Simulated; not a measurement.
# Os/1 ML Cr on Os(0001), fcc site, 2 substrate layers: parallel and opposed starts, part 2 of 2

Does Os/1 ML Cr on Os(0001), fcc site, 2 substrate layers prefer parallel or opposed moments?

Plane-wave spin-polarised DFT; first run at PBE; each input names its own settings.

So far: The starting structure; Coarse relaxation; Relaxing the structure.

## (4) Run 1 (ferro +)

Level of this step: PBE; plane-wave spin-polarised DFT, collinear, PAW, self-consistent single point; PAW set soft_1.

The first start has every moment pointing the same way.

input.yaml

```yaml
crystal:
  lattice:
    - [2.73409997, 0.0, 0.0]
    - [-1.36704998, 2.36780003, 0.0]
    - [0.0, 0.0, 20.409606]
  atoms:
    - { symbol: Os, position: [0.0, 0.0, 0.34473756] }
    - { symbol: Os, position: [0.66666667, 0.33333333, 0.4483863] }
    - { symbol: Cr, position: [0.33333333, 0.66666667, 0.55666697], spin: 2.5 }
    - { symbol: Os, position: [0.0, 0.0, 0.65192317] }
magnetization:
  spin_polarized: true
kpoints:
  mp_grid: { grid: [14, 14, 1] }
hamiltonian:
  xc: pbe
  pseudopotentials: { kind: paw, paw: { folder: soft_1 } }
scf:
  occupations: { method: fermi_dirac, width: 0.05 }
  lower_state_search: "off"
checkpoint:
  write: ground.run
  compress: false
  write_wavefunctions: false
  write_every: 100000
```

Command:

```bash
dft run input.yaml --threads 4 --pin off --max-ram 8192MiB --backend cpu --events-out ev --progress --plain --runs-dir out
```

Numbers of over 12 decimals in the logs are rounded to 6 here.

Log:

```text
[...]
Crystal: 4 atoms, lattice volume = 132.128 Å³
Basis set: ecut = 420 eV, 2607 PW (Γ)
Bands: 39, of which v1, the nominal top of the filled ones, is band 31 counted from 1 (30 counted from 0)
Symmetry: 6 space group operations
[...]
k-points: 24 of 196 (time reversal used)
[...]
Starting moments: Σ|m| = 2.5 μB on 1 of 4 sites
[...]
SCF iter   1: F=—  HF=-37536.649660 eV  |F-HF|=—  |Δ(HF+E_count)|=         —  Δρ=1.16e-1 (↑1.16e-1 ↓3.22e-2)  dr2=4.21e1  dr2_m=2.84e0  M=1.005 μB ∫|m|=1.380 μB  β_m=0.30  ethr=3.10e-3  ⟨swp⟩=8.5  Hψ=8647  notcnv=0
[...]
SCF iter  25: F=-37533.004872 eV  HF=-37533.004872 eV  |F-HF|=2.47e-10  |Δ(HF+E_count)|=  5.97e-10  Δρ=2.82e-7 (↑2.09e-7 ↓2.82e-7)  dr2=3.06e-10  dr2_m=4.03e-11  M=-0.000 μB ∫|m|=0.000 μB  ethr=1.00e-12  ⟨swp⟩=1.1  Hψ=5876  notcnv=0
[...]
SCF 1 converged in 25 iterations: F = -37533.004872 eV  dr2 = 3.06e-10
[...]
SCF converged after 25 iterations
Magnetization: -0.0000 μB (31.0000 up, 31.0000 down)
Absolute magnetization: 0.0000 μB (∫|ρ↑−ρ↓|, with the PAW one-centre terms)
[...]
Per-site moments (μB) at R_I (Å): [(-3.5884121734259253e-6, 1.088782), (-5.3097156557631215e-6, 1.088782), (-1.0850916956073298e-5, 1.033018), (4.9807197354128935e-6, 1.033018)]
Free energy (F): -37533.004872 eV
[...]
Internal energy: -37532.964122 eV  (E = F + TS)
E sigma→0 (E₀):  -37532.984497 eV
Entropy (-TS):   -0.040750 eV (-10.188 meV/atom)
Fermi energy:    7.018837 eV
[...]
```

Elapsed: 12 s, on 4 threads of Arm Neoverse V2, shared host; peak memory 0.48 GiB; 48 s of CPU time.

In the SCF lines HF is the Harris–Foulkes energy and dr2 the Hartree energy of the density residual, in eV; the loop may stop once dr2 is under the threshold and the program's other checks hold. Hψ counts applications of the Hamiltonian.

The site moment vanishes on all atoms.

The run ends non-magnetic by the rule used here (no moment over 0.15 μB; the largest is 0.000).

## (5) Start 2: antiferro q=(0,1/2,0) +−

Wavevectors q are in fractions of the reciprocal vectors of the first cell as typed.

Opposed moments come next; the k mesh has the same density, so that energies compare.

This order needs a doubled cell of 8 atoms.

input.yaml, the sections that differ from step 4:

```yaml
crystal:
  lattice:
    - [2.73409997, 0.0, 0.0]
    - [-2.73409996, 4.73560006, 0.0]
    - [0.0, 0.0, 20.409606]
  atoms:
    - { symbol: Os, position: [0.0, 0.0, 0.34473756] }
    - { symbol: Os, position: [0.0, 0.5, 0.34473756] }
    - { symbol: Os, position: [0.66666667, 0.166666665, 0.4483863] }
    - { symbol: Os, position: [0.66666667, 0.666666665, 0.4483863] }
    - { symbol: Cr, position: [0.33333333, 0.333333335, 0.55666697], spin: 2.5 }
    - { symbol: Cr, position: [0.33333333, 0.833333335, 0.55666697], spin: -2.5 }
    - { symbol: Os, position: [0.0, 0.0, 0.65192317] }
    - { symbol: Os, position: [0.0, 0.5, 0.65192317] }
kpoints:
  mp_grid: { grid: [14, 7, 1] }
# magnetization, hamiltonian, scf, checkpoint: as in step 4
```

Log:

```text
[...]
Crystal: 8 atoms, lattice volume = 264.255 Å³
Basis set: ecut = 420 eV, 5163 PW (Γ)
Bands: 78, of which v1, the nominal top of the filled ones, is band 62 counted from 1 (61 counted from 0)
Symmetry: 2 space group operations
[...]
k-points: 32 of 98 (time reversal used)
[...]
Starting moments: Σ|m| = 5 μB on 2 of 8 sites
Starting magnetic order: antiferromagnet; a translation exchanges its spin sublattices: spin-degenerate at every k-point
[...]
SCF iter   1: F=—  HF=-75073.182907 eV  |F-HF|=—  |Δ(HF+E_count)|=         —  Δρ=8.49e-2 (↑8.49e-2 ↓8.49e-2)  dr2=7.68e1  dr2_m=6.24e0  M=0.000 μB ∫|m|=2.235 μB  β_m=0.30  ethr=3.10e-3  ⟨swp⟩=8.2  Hψ=10869  notcnv=0  defer=23
[...]
SCF iter  27: F=-75066.009744 eV  HF=-75066.009744 eV  |F-HF|=9.75e-10  |Δ(HF+E_count)|=   1.94e-8  Δρ=2.87e-7 (↑2.85e-7 ↓2.87e-7)  dr2=1.12e-9  dr2_m=1.02e-10  M=0.000 μB ∫|m|=0.002 μB  ethr=6.00e-12  ⟨swp⟩=1.1  Hψ=8288  notcnv=0
SCF 1 converged in 27 iterations: F = -75066.009744 eV  dr2 = 1.12e-9
[...]
SCF converged after 27 iterations
Magnetization: 0.0000 μB (62.0000 up, 62.0000 down)
Absolute magnetization: 0.0024 μB (∫|ρ↑−ρ↓|, with the PAW one-centre terms)
[...]
Per-site moments (μB) at R_I (Å): [(-5.393704951321935e-5, 1.088782), (5.393704951321932e-5, 1.088782), (6.870942261507366e-5, 1.088782), (-6.870942261507366e-5, 1.088782), (-0.00090674, 1.033018), (0.00090674, 1.033018), (-8.531562259897736e-6, 1.033018), (8.53156225989777e-6, 1.033018)]
Free energy (F): -75066.009744 eV
[...]
Internal energy: -75065.928243 eV  (E = F + TS)
E sigma→0 (E₀):  -75065.968994 eV
Entropy (-TS):   -0.081500 eV (-10.188 meV/atom)
Fermi energy:    7.018835 eV
[...]
```

Run time: 38 s. Hardware: 4 threads; peak memory 1.1 GiB; 2.5 min of CPU time.

Site moment by atom:

| atom | site moment (μB) |
| --- | --- |
| Os1 | -0.0001 |
| Os2 | 0.0001 |
| Os3 | 0.0001 |
| Os4 | -0.0001 |
| Cr5 | -0.0009 |
| Cr6 | 0.0009 |
| Os7 | 0.0000 |
| Os8 | 0.0000 |

The run ends non-magnetic by the rule used here (no moment over 0.15 μB; the largest is 0.001).

## (6) Outcome

```
lowest state found        : non-magnetic
starts that kept a moment : 0 of 2
```

In words: None of the 2 starts keeps a moment, so these runs find no magnetism at this level; orders in larger cells may still exist. The runs' energies spread over under 0.001 meV an atom.

**Limits.** Only free energies at a smearing of 0.05 eV are compared; with states at the Fermi level the differences shift at zero width. Only 1 distinct end states were reached, which is no proof of the ground state: further patterns and wavevectors are not in the ranking. The program's own search for lower states was off in the run that this rests on.

[Logs and program files are shortened in this print: banners, set-up blocks, solver, clock and traceback lines can be left out without a mark of their own.]

[Logs are printed without paths, hosts, clocks, repeated set-up lines and the standing remarks that a program may print on its own settings, such as how far it seeks lower states.]

[Hosts, paths, dates, database ids (printed as entryN), source tags and the programs' standing remarks are cut or masked in the printed files.]

[Where a cell is said to come from a database of computed structures, the database is the Materials Project.]
